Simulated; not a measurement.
# One crystal, many levels of theory: SnSe2 (1T monolayer)

Wanted: a ladder of band gaps for SnSe2 (1T monolayer), cheapest first.

Program: an electronic-structure code. Level of theory: density functionals, hybrids and G0W0, plane waves, PAW. Results are calculated unless marked as measured.

Report form: the programs' logs are mostly left out.

## (1) Set-up

The cell holds 3 atoms: 1 Sn and 2 Se. Its edges and angles: a = 3.829 Å, b = 3.829 Å, c = 29.600 Å, α = 90.0°, β = 90.0°, γ = 120.0°. It derives from Se2Sn1. Vacuum lies along c.

The structure was relaxed with PBE-D3(BJ). At the settings of the band run the largest force is still 0.08 eV/Å. The runs that relaxed it are not among those shown. The Coulomb interaction is cut off across the vacuum.

## (2) PBE on the 6×6×1 mesh

The cheap functional maps the bands first; the places of the edges decide which points the dearer methods must see.

This step: DFT, PBE, plane waves, PAW; PAW set soft_1.

Contents of input.yaml:

```yaml
crystal:
  lattice:
    - [3.8291208145, 0.0, 0.0]
    - [-1.9145604073, 3.3161158995, 0.0]
    - [0.0, 0.0, 29.6]
  atoms:
    - { symbol: Sn, position: [0.0, 0.0, 0.5] }
    - { symbol: Se, position: [0.3333333333, 0.6666666667, 0.5539893705] }
    - { symbol: Se, position: [0.6666666667, 0.3333333333, 0.4460106295] }
  periodic: [true, true, false]
kpoints:
  mp_grid: { grid: [6, 6, 1] }
  band_path:
    path:
      - [0, 0, 0]
      - [0.5, 0, 0]
      - [0.3333333333333, 0.3333333333333, 0]
      - [0, 0, 0]
    npoints: 10
hamiltonian:
  xc: pbe
  pseudopotentials: { kind: paw, paw: { folder: soft_1 } }
scf:
  occupations: { method: fermi_dirac, width: 0.02 }
  n_extra_bands: 5
output:
  eigenvalues: true
  forces: true
  stress: true
  write_density: true
  write_potential: true
  elf: true
  volumetric_format: npy
```

Run with:

```
dft run input.yaml --threads 3 --pin off --max-ram 92160MiB --backend cuda --events-out ev --progress --plain --runs-dir out --devices 1 --max-vram 13GiB
```

The job ended after 16 s (1 × NVIDIA H100 80GB HBM3 (shared by 6 runs) with 3 threads of AMD EPYC 7R13 (Zen 3), shared host; peak memory 1 GiB).

This step gave:

```yaml
filled_bands: 23
gap: 0.7749 eV
valence_top_at: k = (0.100, 0.000, 0.000)
conduction_bottom_at: M
least_direct_gap: 1.118 eV
cell_height: 29.60 Å
thickness_between_outer_atoms: 3.196 Å
ionisation_potential_top_face: 5.970 eV
electron_affinity_top_face: 5.195 eV
```

The gap is indirect, with the least direct gap 0.34 eV higher.

## (3) PBE+SOC on the 6×6×1 mesh

The many-body steps leave out spin-orbit coupling, so its effect is taken from a two-component run, with twice the bands.

This step: DFT, PBE with spin-orbit coupling, plane waves, PAW; PAW set soft_1.

Contents of input.yaml:

```yaml
crystal:
  lattice:
    - [3.8291208145, 0.0, 0.0]
    - [-1.9145604073, 3.3161158995, 0.0]
    - [0.0, 0.0, 29.6]
  atoms:
    - { symbol: Sn, position: [0.0, 0.0, 0.5] }
    - { symbol: Se, position: [0.3333333333, 0.6666666667, 0.5539893705] }
    - { symbol: Se, position: [0.6666666667, 0.3333333333, 0.4460106295] }
  periodic: [true, true, false]
kpoints:
  mp_grid: { grid: [6, 6, 1] }
  band_path:
    path:
      - [0.0, 0.0, 0.0]
      - [0.5, 0.0, 0.0]
      - [0.3333333333, 0.3333333333, 0.0]
      - [0.1, 0.0, 0.0]
    npoints: 1
hamiltonian:
  xc: pbe
  pseudopotentials: { kind: paw_fr, paw: { folder: soft_1 } }
scf:
  occupations: { method: fermi_dirac, width: 0.02 }
  n_extra_bands: 10
magnetization:
  noncollinear: true
  spin_orbit: true
output:
  eigenvalues: true
  forces: true
  stress: true
```

Wall time 9 s (1 × NVIDIA H100 80GB HBM3 (shared by 6 runs) with 3 threads); peak memory 1.1 GiB.

This step gave:

```
gap                             : 0.7295 eV
valence top at                  : Γ
conduction bottom at            : M
least direct gap                : 1.104 eV
cell height                     : 29.60 Å
thickness between outer atoms   : 3.196 Å
ionisation potential (top face) : 5.906 eV
electron affinity (top face)    : 5.177 eV
```

The gap stands −0.05 eV against PBE.

## (4) HSE06 on the 6×6×1 mesh

HSE06 mixes in a quarter of exact exchange at short range. Exchange couples all pairs of k points, which makes a full band path dear, so levels are read on the mesh and at chosen points.

This step: DFT, HSE06, plane waves, PAW; PAW set soft_1.

input.yaml, the sections that differ from step 3:

```yaml
hamiltonian:
  xc: hse06
  pseudopotentials: { kind: paw, paw: { folder: soft_1 } }
scf:
  occupations: { method: fixed }
  n_extra_bands: 5
output:
  eigenvalues: true
  write_density: true
  write_potential: true
  elf: true
  volumetric_format: npy
# crystal, kpoints: as in step 3
# magnetization: removed
```

Elapsed: 36 s, on 1 × NVIDIA H100 80GB HBM3 (shared by 6 runs) with 3 threads; peak memory 1.5 GiB; 46 s of CPU time.

This step gave:

```yaml
gap: 1.410 eV
valence_top_at: k = (0.100, 0.000, 0.000)
conduction_bottom_at: M
least_direct_gap: 1.788 eV
ionisation_potential_top_face: 6.513 eV
electron_affinity_top_face: 5.103 eV
```

The gap stands +0.63 eV against PBE.

## (5) G0W0@PBE, 6×6×1 mesh, 499 empty bands, screening to 70 eV, PAW set soft_1 files

G0W0 replaces the xc potential by the self-energy, built once from these orbitals. Only a window of levels is corrected, while the sums run over the empty bands that the input names. This step takes PAW set soft_1 files.

This step: G0W0 on PBE, plane waves, PAW; PAW set soft_1.

Contents of input.yaml:

```yaml
crystal:
  lattice:
    - [3.8291208145, 0.0, 0.0]
    - [-1.9145604073, 3.3161158995, 0.0]
    - [0.0, 0.0, 29.6]
  atoms:
    - { symbol: Sn, position: [0.0, 0.0, 0.5] }
    - { symbol: Se, position: [0.3333333333, 0.6666666667, 0.5539893705] }
    - { symbol: Se, position: [0.6666666667, 0.3333333333, 0.4460106295] }
  periodic: [true, true, false]
kpoints:
  mp_grid: { grid: [6, 6, 1] }
hamiltonian:
  xc: pbe
  pseudopotentials: { kind: paw, paw: { folder: soft_1 } }
scf:
  occupations: { method: fixed }
  convergence: { dr2_threshold: 1.0e-10 }
gw:
  n_empty_bands: 499
  ecut_chi: 70.0
  qp_bands: [v2, c2]
  qp_kpoints: band_edges
  screening: { model: contour_deformation }
```

The job ended after 54 s (1 × NVIDIA H100 80GB HBM3 (shared by 6 runs) with 3 threads; peak memory 2 GiB).

This step gave:

| Item | Value |
| --- | --- |
| bands summed | 522 |
| plane waves in the screening matrix | 527 |
| G0W0 gap on the mesh | 1.712 eV |
| k of the valence top | 0, 0.1667, 0 |
| k of the conduction bottom | 0, -0.5, 0 |
| starting gap on the mesh | 0.7858 eV |
| least direct G0W0 gap on the computed points | 2.073 eV |

The gap on the mesh goes from 0.79 eV to 1.71 eV, a correction of +0.93 eV. Between the two edge states, bare exchange in place of the xc potential would open the gap by 5.11 eV, and correlation takes back 4.19 eV.

## (6) Gap and cost by level

Times are wall times on 1 × NVIDIA H100 80GB HBM3 (shared by 6 runs) with 3 threads of AMD EPYC 7R13 (Zen 3), shared host, good to a factor of about two. G0W0 rows are gaps on the mesh, lowered by the amount that the mesh misses the start's edges, a rough step that assumes the same correction there, and left as they are where G0W0 moved an edge. Each GW time includes its own self-consistent start, and the row with a band path holds that path's cost.

```csv
level,mesh,"empty bands, cutoff",gap (eV),least direct gap (eV),time
PBE,6×6×1,-,0.77,1.12,16 s
PBE+SOC,6×6×1,-,0.73,1.10,9 s
HSE06,6×6×1,-,1.41,1.79,36 s
G0W0@PBE,6×6×1,"499, 70 eV",1.70,-,54 s
```

## (7) Results

```json
{"PBE": "0.77 eV", "PBE+SOC": "0.73 eV", "HSE06": "1.41 eV", "G0W0@PBE": "1.70 eV (522 bands)", "how G0W0 is read": "gap on the mesh, lowered by the amount that the mesh misses the start's edges, a rough step that assumes the same correction there", "known limits": "not at the basis limit; coarse mesh for a sheet; no spin-orbit coupling"}
```

No functional comes within 0.25 eV of G0W0@PBE. Of the functionals, HSE06 lies nearest G0W0@PBE (−0.29 eV). Spin-orbit coupling changes the PBE gap by −0.05 eV; only rows marked SOC hold it. Bands and cutoff are finite, so the gap is not at the basis limit. The miss can reach some tenths of an eV and take either sign; the mesh is an error of its own. The mesh in the plane is coarse for a sheet; gap and any exciton binding can still move on denser ones.

[Paths, hosts, dates, memory and timing lines, banners, echoed tables and standing remarks are left out of the program output.]

[Logs are printed without paths, hosts, clocks, repeated set-up lines and the standing remarks that a program may print on its own settings, such as how far it seeks lower states.]

[Runs of the session that timed out or met a known fault of the program may be left out.]

[Cells called generated may have been cut or substituted from an entry of the Crystallography Open Database or the Materials Project.]

[Hosts, paths, dates, database ids (printed as entryN), source tags and the programs' standing remarks are cut or masked in the printed files.]
